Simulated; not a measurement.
Records of electronic-structure calculations.

λ, α²F and ρ(T) of Pt-Rh-Rh-Pt stack of (111) layers. The cell holds 4 atoms: 2 Pt and 2 Rh. Its edges and angles: a = 2.669 Å, b = 2.669 Å, c = 36.964 Å, α = 90.0°, β = 90.0°, γ = 120.0°. Vacuum lies along c. The calculation used DFT PBEsol, scalar-relativistic, plane waves, PAW; PAW set soft_1, with cutoff 420 eV, 12×12×1 k-mesh, Methfessel-Paxton occupations, smearing width 0.2 eV, 24×24×1 scattering mesh, 3×3×1 q-mesh, PAW set soft 1 in one of its runs. The run is PBEsol, q 3×3×1, k 12×12×1, scattering 24×24×1, the coupling constant λ is 0.219 and the log mean phonon energy ħω_log is 17.6 meV. The states at the Fermi level are 1.93 states/eV/spin/cell. The sheet resistance at 300 K is 53.0 Ω per square, the change between its two finest scattering meshes is λ 18 %, resistivity at 300 K 16 % and the time of that run is 16 min. It took 9 runs, 45 min in all on 4 threads of Arm Neoverse V2, shared host (the runs of this entry). On the last rung that gave a resistivity at the base settings (q 3×3×1, k 12×12×1, scattering 24×24×1), Pt-Rh-Rh-Pt stack of (111) layers has λ = 0.22 and a phonon-limited sheet resistance of 53.0 Ω per square at 300 K. In doubt: the program doubts the meshes or the phonons of the coupling sums (in some of the runs), which bears on λ, Tc and transport values. Values taken over the cell's volume include its vacuum. The program's warnings: symmetry narrowed by fft grid. The resistivity is not converged: the component that moves most changes by 16 % between the two finest meshes at 300 K. No spin–orbit coupling, which matters for Pt. The structure is a hand-built model. In the run quoted no mode is imaginary at the wavevectors of the 3×3×1 mesh; wavevectors off that mesh are interpolated. Only scattering by harmonic phonons counts; impurities, grain boundaries and thermal expansion are left out. The structure was built by hand as an ordered model, and its stability against other phases was not tested.

[Hosts, paths, dates, database ids (printed as entryN), source tags and the programs' standing remarks are cut or masked in the printed files.]
